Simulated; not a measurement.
# Ti(0001) / 3 layers Al(111) / Ti(0001): resistance against film thickness

Wanted: interface resistance and thickness dependence for Ti(0001) / 3 layers Al(111) / Ti(0001).

Main program and level: unnamed code; plane-wave DFT, PBEsol, PAW files; ballistic transport by layer matching (Landauer), zero bias; PAW set soft_1.

### Step 1. Starting point

The cell holds 11 atoms: 8 Ti and 3 Al. Cell: a = 2.950 Å, b = 2.950 Å, c = 25.345 Å, α = 90.0°, β = 90.0°, γ = 120.0°. It derives from Ti and Al. Regions: lead, 8 atoms (8 Ti); films, 3 atoms (3 Al). The structure is stacked along c, and the current runs across the ab planes.

### Step 2. With 3 layers

The film is laid into the lead at the lead's in-plane lattice, and the cell closes on the lead's own image. The mesh across the current, 28×28, is finer than the density's, because channels open and close sharply across the zone. Energies from -1 to 1 eV in steps of 0.036 eV cover the slope of the Fermi function at 300 K, so the program can form a conductance.

Contents of input.yaml:

```yaml
crystal:
  lattice:
    - [2.95, 0.0, 0.0]
    - [-1.475, 2.5547749412, 0.0]
    - [0.0, 0.0, 25.3448285943]
  atoms:
    - { symbol: Ti, position: [0.3333333333, 0.6666666667, 0.0462224471] }
    - { symbol: Ti, position: [0.6666666667, 0.3333333333, 0.1386673414] }
    - { symbol: Ti, position: [0.3333333333, 0.6666666667, 0.2311122357] }
    - { symbol: Ti, position: [0.6666666667, 0.3333333333, 0.32355713] }
    - { symbol: Al, position: [0.0, 0.0, 0.4131863848] }
    - { symbol: Al, position: [0.3333333333, 0.6666666667, 0.5] }
    - { symbol: Al, position: [0.6666666667, 0.3333333333, 0.5868136152] }
    - { symbol: Ti, position: [0.3333333333, 0.6666666667, 0.67644287] }
    - { symbol: Ti, position: [0.6666666667, 0.3333333333, 0.7688877643] }
    - { symbol: Ti, position: [0.3333333333, 0.6666666667, 0.8613326586] }
    - { symbol: Ti, position: [0.6666666667, 0.3333333333, 0.9537775529] }
kpoints:
  mp_grid: { grid: [15, 15, 1] }
hamiltonian:
  xc: pbesol
  pseudopotentials: { kind: paw, paw: { folder: soft_1 }, xc_functional: pbe }
scf:
  occupations: { method: fermi_dirac, width: 0.1 }
output:
  transmission: { leads: [[0, 2]], kmesh: [28, 28], e_range: [-1.0, 1.0], de: 0.036 }
  write_potential: true
  write_density: true
  volumetric_format: npy
  elf: true
```

Started as:

```console
> dft run input.yaml --threads 4 --pin off --max-ram 8192MiB --backend cpu --events-out ev --progress --plain --runs-dir out
```

Numbers of over 12 decimals in the logs are rounded to 6 here.

The program printed:

```text
Engine: dft, x86_64-unknown-linux-gnu
Pseudopotentials: kind: paw
Pseudopotential: Ti, paw, valence charge 12, recommended cutoff 420 eV (normal), soft_1/Ti.paw
Pseudopotential: Al, paw, valence charge 3, recommended cutoff 420 eV (normal), soft_1/Al.paw
Functional definition: PBEsol
  exchange = pbesol_x
  correlation = pbesol_c
Crystal: 11 atoms, lattice volume = 191.013 Å³
Basis set: ecut = 420 eV, 3673 PW (Γ)
Bands: 64, of which v1, the nominal top of the filled ones, is band 53 counted from 1 (52 counted from 0)
Symmetry: 6 space group operations
Space group: P3m1 (ITA 156), of the structure as read, at distance tolerance 5.8e-5 Å
k-points: 27 of 225 (time reversal used)
Non-local potential: Ti, projectors of the file, l = 0: 3, l = 1: 2, l = 2: 3, l = 3: 1
Non-local potential: Al, projectors of the file, l = 0: 2, l = 1: 2, l = 2: 1
PAW form: soft (Blöchl's): semilocal exchange-correlation on the pseudo side does not see the compensation charge
PAW frozen core: Ti, regenerated for the run's functional, and the local potential with it (the file was generated under x = pbe(κ = 0.804, μ = 0.219515), c = pbe(β = 0.066725))
PAW frozen core: Al, regenerated for the run's functional, and the local potential with it (the file was generated under x = pbe(κ = 0.804, μ = 0.219515), c = pbe(β = 0.066725))
PAW one-centre angular grid: Ti, 590 points (default); XC on 64 Gauss nodes
PAW one-centre angular grid: Al, 110 points (default); XC on 64 Gauss nodes
Initial density: superposition of atomic densities (chi_scale 0.1, normalization cell, long waves kept (reshape's long-wave potential 0.86 eV rms))
Initial wavefunctions: pseudopotential atomic-orbital guess
Functional: x = pbesol(κ = 0.804, μ = 0.123457), c = pbesol(β = 0.046)
SCF iter   1: F=—  HF=-21373.832143 eV  |F-HF|=—  |Δ(HF+E_count)|=         —  Δρ=7.92e-2  dr2=8.49e2  ethr=3.10e-3  ⟨swp⟩=7.0  Hψ=6484  notcnv=0
preconditioner: auto → Kerker (q_TF=auto, 2.469 Å⁻¹)  [metal: Δε(μ)=0.004 eV  Ē_g=2.907 eV  σ=0.100 eV  W_gap=0.01  n_scr=24 (ndim 8)  ℏωp=17.2 eV  f_vac=0.000  D(μ)=15.88/eV (n_scr^D=180)]
SCF iter   2: F=—  HF=-21368.817307 eV  |F-HF|=—  |Δ(HF+E_count)|=    5.01e0  Δρ=4.27e-2  dr2=2.99e2  ethr=3.10e-3  ⟨swp⟩=3.0  Hψ=2809  notcnv=0
SCF iter   3: F=—  HF=-21365.504700 eV  |F-HF|=—  |Δ(HF+E_count)|=    3.31e0  Δρ=1.05e-2  dr2=4.59e0  ethr=3.10e-3  ⟨swp⟩=4.5  Hψ=3322  notcnv=0
SCF iter   4: F=—  HF=-21365.352522 eV  |F-HF|=—  |Δ(HF+E_count)|=   1.52e-1  Δρ=4.08e-3  dr2=4.48e-1  ethr=3.10e-3  ⟨swp⟩=3.1  Hψ=2535  notcnv=0  defer=1
SCF iter   5: F=—  HF=-21365.357360 eV  |F-HF|=—  |Δ(HF+E_count)|=   4.84e-3  Δρ=9.62e-4  dr2=1.23e-2  ethr=4.27e-4  ⟨swp⟩=2.6  Hψ=2090  notcnv=0  defer=1
SCF iter   6: F=—  HF=-21365.358534 eV  |F-HF|=—  |Δ(HF+E_count)|=   1.17e-3  Δρ=3.81e-4  dr2=7.35e-3  ethr=1.18e-5  ⟨swp⟩=2.5  Hψ=2292  notcnv=0
SCF iter   7: F=—  HF=-21365.358373 eV  |F-HF|=—  |Δ(HF+E_count)|=   1.62e-4  Δρ=9.21e-5  dr2=6.12e-5  ethr=7.00e-6  ⟨swp⟩=1.0  Hψ=1738  notcnv=0
SCF iter   8: F=—  HF=-21365.358439 eV  |F-HF|=—  |Δ(HF+E_count)|=   6.60e-5  Δρ=4.35e-5  dr2=5.26e-5  ethr=5.83e-8  ⟨swp⟩=3.2  Hψ=2611  notcnv=0
SCF iter   9: F=—  HF=-21365.358436 eV  |F-HF|=—  |Δ(HF+E_count)|=   2.27e-6  Δρ=7.87e-6  dr2=7.87e-7  ethr=5.01e-8  ⟨swp⟩=1.3  Hψ=1784  notcnv=0
SCF iter  10: F=—  HF=-21365.358436 eV  |F-HF|=—  |Δ(HF+E_count)|=   2.00e-7  Δρ=5.19e-6  dr2=8.94e-7  ethr=9.52e-11  ⟨swp⟩=10.9  Hψ=6483  notcnv=0
SCF iter  11: F=-21365.358436 eV  HF=-21365.358436 eV  |F-HF|=6.00e-9  |Δ(HF+E_count)|=   3.20e-8  Δρ=1.04e-6  dr2=6.28e-9  ethr=9.52e-11  ⟨swp⟩=1.1  Hψ=3914  notcnv=0
SCF 1 converged in 11 iterations: F = -21365.358436 eV  dr2 = 6.28e-9
  greatest PAW one-centre occupation: 0.999 electrons in one spin orbital (limit 2), on the Ti atom at site 2 (counted from 0), in its partial waves of l = 0
transmission: 256 of 2560 steps passed
transmission: 512 of 2560 steps passed
[...]
transmission: 2560 of 2560 steps passed
SCF converged after 11 iterations
Free energy (F): -21365.358436 eV
Harris-Foulkes:  -21365.358436 eV  (|F-HF|=6.00e-9)
Internal energy: -21364.976741 eV  (E = F + TS)
E sigma→0 (E₀):  -21365.167589 eV
Entropy (-TS):   -0.381695 eV (-34.700 meV/atom)
Fermi energy:    11.503811 eV
--- Per-component energies (eV) ---
  E_band       = -1362.331320
  E_kinetic    = 2308.875492
  E_local      = -24795.723967  (includes V_loc(G=0)·N_el)
  E_nonlocal   = 524.210345
  E_hartree    = 11620.415963
  E_xc         = -1031.254917
  E_vxc        = -1243.940275  (∫ρ·V_xc dr)
  E_paw        = -9506.851372  (= ΣΔE_a)
  E_vpaw       = -1396.576923  (= ΣTr[D̂ρ^β])
  E_aug_tail   = -0.000673  (compensation charges beyond the density's cutoff)
  E_ewald      = -485.820104
  E_core_change = 1.172493  (= ΣΔE_core)
  E_smearing   = -0.381695  (= −TS)
  E_closure    = 0.000000  (closes the sum)
  Σ components = -21365.358436   (vs F -21365.358436, Δ=0.00e0)
--- Band table (eV; the first three rows and the last of 27) ---
  k-point 0: bands = [... 49 lower, 12.1771, 12.1771, 12.1783, 12.1783, 12.1974, 12.2673, 12.2673, 12.2805, ... 7 higher]
  k-point 1: bands = [... 49 lower, 12.0545, 12.0622, 12.1174, 12.1668, 12.2453, 12.2463, 12.2704, 12.3177, ... 7 higher]
  k-point 2: bands = [... 49 lower, 11.7743, 11.8134, 11.8969, 12.0114, 12.1873, 12.2380, 12.3795, 12.4276, ... 7 higher]
  k-point 26: bands = [... 49 lower, 10.3698, 10.4141, 10.4285, 10.4874, 10.7628, 11.1871, 11.3512, 11.4196, ... 7 higher]
--- Transmission ---
  basis      : 61 plane waves across, 32 finite elements along
  points     : 80, standing for a mesh of 28 x 28
  filling    : by the input's occupations and mesh, since the crystals that have channels conduct as metals do. If one of these is a semiconductor, that mesh has misplaced its level
  energies   : 56 from -1.000000 to 0.980000 eV about the Fermi level, 0.036000 eV apart; the leads are filled to 0.000000 eV, and channels, transmission and decay are at 0.008000 eV
  crystal 0  : Ti2, at the sites [0, 2], period 4.6860 Å, over 18.74 Å; its Hamiltonian steps by up to 36.1 meV: too much for a lead, lay more layers or, if its atoms are ordered, name the step of that order
    offset         : up to 0.0000 Å between an atom of the period and one for which it stands
    filled         : 44.2 meV under the level at which it is neutral
    channels       : 6.530612e-1 a spin
    conductance    : 6.6264e14 S/m² at 300 K; may be off by some 0.0 % by where its bands' edges are placed, 7.6 % from the k-mesh, 3.9 % from the distance to neutral
    slowest decay  : 0.0232 /Å at (0.1786, 0.0357)
  junction   : crystal 0 to crystal 0, 0.70 to 21.36 Å
    transmission   : 2.272273e-1 a spin
    conductance    : 2.2245e14 S/m² at 300 K (2.2939e14 on every other point, 2.2058e14 on every other energy)
    error estimate : 0.8 % from the energy spacing and 0.3 % from band edges of the leads and from resonances (wavevectors taken as independent; lower de), 8.6 % from the k-mesh, 27.4 % from the steps of its leads' Hamiltonians or their offsets (lay more layers), 6.5 % from the distance to neutral
    resistance     : 2.9870e-3 Ω µm² beyond half of each lead's own
```

Elapsed: 3.9 min, on 4 threads of Intel Xeon Platinum 8175M at 2.50GHz (Skylake/Cascade Lake), shared host; peak memory 0.77 GiB; 13 min of CPU time.

Reading the cycles: dr2 is the Hartree energy of the density residual (eV), the measure of convergence; HF is the Harris–Foulkes estimate of the energy, which meets the free energy F at convergence.

This step gave:

* free energy: -21365.3584 eV
* energy at zero smearing: -21365.1676 eV
* Fermi energy: 11.50 eV
* cell area: 7.537 Å²
* step of the lead's potential: 36.1 meV
* ballistic conductance of the lead: 6.63e14 S/m²
* estimated errors of the lead's conductance: 0, 7.6, 3.9 % (band edges, k-mesh, distance from neutral)
* lead conductance per cell: 0.6446 G₀
* conductance of the junction: 2.22e14 S/m²
* junction conductance per cell: 0.2164 G₀
* estimated errors of the junction's conductance: 0.8, 0.3, 8.6, 27.4, 6.5 % (energy step, band edges, k-mesh, leads' steps, distance from neutral)
* area resistance that the stack adds (contact term taken off, spin by spin): 2.987 fΩ m²

Per spin. Table of transmission, zone mean by energy, zero at the Fermi level:

```
energy (eV)  transmission, zone mean
     -1.000                    0.289
     -0.964                    0.297
     -0.892                    0.329
     -0.856                    0.340
     -0.784                    0.411
     -0.748                    0.432
     -0.676                    0.440
     -0.640                    0.394
     -0.568                    0.350
     -0.532                    0.315
     -0.460                    0.217
     -0.424                    0.178
     -0.352                   0.0873
     -0.316                   0.0420
     -0.244                   0.0840
     -0.208                    0.119
     -0.136                    0.144
     -0.100                    0.172
     -0.028                    0.199
      0.008                    0.227
      0.080                    0.238
      0.116                    0.259
      0.188                    0.320
      0.224                    0.315
      0.296                    0.301
      0.332                    0.333
      0.404                    0.373
      0.440                    0.378
      0.512                    0.383
      0.548                    0.379
      0.620                    0.370
      0.656                    0.377
      0.728                    0.369
      0.764                    0.359
      0.836                    0.289
      0.872                    0.249
      0.944                    0.194
      0.980                    0.214
```

Per spin. Table of open channels, zone mean, lead by energy, zero at the Fermi level:

energy (eV), open channels, zone mean, lead and a bar from the least value:
```
   -1.000       1.04 ##################
   -0.964       1.09 ###################
   -0.892       1.30 ########################
   -0.856       1.33 #########################
   -0.784       1.46 ############################
   -0.748       1.52 ##############################
   -0.676       1.53 ##############################
   -0.640       1.46 ############################
   -0.568       1.32 #########################
   -0.532       1.26 #######################
   -0.460       0.95 ###############
   -0.424       0.75 ##########
   -0.352       0.48 ###
   -0.316       0.36 
   -0.244       0.50 ####
   -0.208       0.52 ####
   -0.136       0.57 #####
   -0.100       0.62 #######
   -0.028       0.62 #######
    0.008       0.65 ########
    0.080       0.70 #########
    0.116       0.77 ##########
    0.188       1.00 ################
    0.224       0.92 ##############
    0.296       1.07 ##################
    0.332       1.13 ####################
    0.404       1.20 ######################
    0.440       1.28 ########################
    0.512       1.27 #######################
    0.548       1.26 #######################
    0.620       1.28 ########################
    0.656       1.32 #########################
    0.728       1.33 #########################
    0.764       1.28 ########################
    0.836       1.20 ######################
    0.872       1.17 #####################
    0.944       1.03 #################
    0.980       1.11 ###################
```

Transmission over k1 and k2. At 0.0080 eV from the Fermi level.

Ten even steps from '_' (0.00) to '@' (1.48), each cell a mean:
```
______________****____________________**@@##**@@##..____
______________________________________==##**++**##++::__
______________________________________**##****==******==
++____________________________________++@@**++--==++**@@
@@::____________________________________@@%%++++**++++##
@@%%____________________________________==@@%%%%##**##%%
##::______________________________________::::####++++##
________________..______________..______________________
________________..________________..____________________
____________________________________..__________________
__________________..____________________________________
________________________________________________________
________________________________________..______________
________________________..______________..______________
++**====**++__________________________..________________
@@@@##**##%%%%%%::______________..__..________________%%
@@##++++****++%%@@____________________________________==
##@@**++====++**@@==____________________________________
__**##****==****%%**____________________________________
____--++****++**##==____________________________________
______::##%%**##@@**____________________====____________
________..**@@@@@@**__________________==@@@@##==________
```
Columns: k1 (b1) from -0.5 to 0.464; rows upwards: k2 (b2) from -0.5 to 0.464.

Open channels over k1 and k2. At 0.0080 eV from the Fermi level.

Ten even steps from '_' (0.00) to '@' (2.00), each cell a mean:
```
______________####____________________@@@@@@@@@@@@::____
______________________________________@@@@@@@@@@@@@@==__
______________________________________@@@@@@@@@@@@@@@@**
%%____________________________________@@@@@@@@@@@@@@@@@@
@@::____________________________________@@@@@@@@@@@@@@@@
@@@@________________++++++______________++@@@@@@@@@@@@@@
@@::______________##******--##____________::::@@@@@@@@@@
________________@@++++@@@@@@**++%%..____________________
________________@@==@@@@@@@@@@@@**%%--__________________
________________==++@@@@@@@@@@@@@@####__________________
__________________%%**@@@@@@@@@@@@@@++##________________
____________________**%%@@@@@@@@@@@@@@++::______________
____________________++####@@@@@@@@@@@@==@@______________
______________________--%%****@@@@@@**++@@______________
%%%%%%%%%%%%____________..__%%++****++%%..______________
@@@@@@@@@@@@@@@@::______________######________________@@
@@@@@@@@@@@@@@@@@@____________________________________++
@@@@@@@@@@@@@@@@@@##____________________________________
__%%@@@@@@@@@@@@@@@@____________________________________
____**@@@@@@@@@@@@@@____________________________________
______==@@@@@@@@@@@@____________________++++____________
________::@@@@@@@@@@__________________##@@@@####________
```
Columns: k1 (b1) from -0.5 to 0.464; rows upwards: k2 (b2) from -0.5 to 0.464.

ELF in the ca plane at fractional y = 0.333, with atoms of Ti and Al within 0.2 Å of it. It is the smooth field of the valence electrons, not physical close to the nuclei.

Ten even steps from '0' (0.09) to '9' (0.81), each cell a mean:
```
12320365113211231046411577654456677752368621
66513888514666761488850367642234678720049975
88625878714888861687870366532124678713239987
55512788414555651378840367643234678720049864
11220253113111132035301577655556677753477521
10132101232011013211125776567776666666665201
20045322441022004432246765578876555556664102
10132000132011013100014676667776666666775201
```
Columns run along c (16.0 Å, from fractional 0.05 to 0.68 of the cell), rows up along a (3.0 Å). Atoms in or near the plane, at fractional coordinates: Ti at (0.14, 0.67), Ti at (0.32, 0.67), Al at (0.59, 0.67).

Electrostatic potential energy in the ca plane at fractional y = 0.333, with atoms of Ti and Al within 0.2 Å of it. With pseudopotentials it is smooth inside the atoms' cores, unlike the true potential.

Ten even steps from '0' (-30 eV) to '9' (13 eV), each cell a mean:
```
89997423689988999732369998899998899865568998
99984000379999998400038999999999999768867999
99983000279999998300027999999999999679967999
99985100389999998410038999999999999767767999
88998534799988899743479998899998899876678998
67999888999866799988899987789987789998899986
46899999999755799999999976689876689999999975
67999878999866799987899987789987789988899986
```
Columns run along c (16.0 Å, from fractional 0.05 to 0.68 of the cell; values clipped at the 3rd and 97th percentile), rows up along a (3.0 Å). Atoms in or near the plane, at fractional coordinates: Ti at (0.14, 0.67), Ti at (0.32, 0.67), Al at (0.59, 0.67).

Valence density in the ca plane at fractional y = 0.333, with atoms of Ti and Al within 0.2 Å of it. It is the smooth field of the valence electrons, not physical close to the nuclei.

Ten steps, logarithmic in the rise over the least value, from '0' (0 e/Å³) to '9' (11 e/Å³), each cell a mean:
```
21112565311122111256531111111111111111111112
11124898621111112589852111110011111110012111
11125899631111112599962111110001111110012211
11124788521111112478852111111111111110012111
21112455311122111245421111111111111111111112
32111122111233211122211111111111111111111123
42111111111233211111111111111111111111111123
32111222111233211122211111111111111111111123
```
Columns run along c (16.0 Å, from fractional 0.05 to 0.68 of the cell), rows up along a (3.0 Å). Atoms in or near the plane, at fractional coordinates: Ti at (0.14, 0.67), Ti at (0.32, 0.67), Al at (0.59, 0.67).

The lead's potential steps by 36 meV from period to period, which the log calls too much for a lead. The program estimates the junction's conductance to 8.6 % from the k-mesh, 6.5 % from the leads' distance from neutral and 27 % from their steps; more lead layers would test the latter.

By hand: 1/G − 1/G_lead = 1/0.2225 − 1/0.6626 = 2.99 fΩ m² with G in 10¹⁵ S/m².

(Continued in part 2 of 3.)

[Logs are printed without paths, hosts, clocks, repeated set-up lines and the standing remarks that a program may print on its own settings, such as how far it seeks lower states.]

[Hosts, paths, dates, database ids (printed as entryN), source tags and the programs' standing remarks are cut or masked in the printed files.]
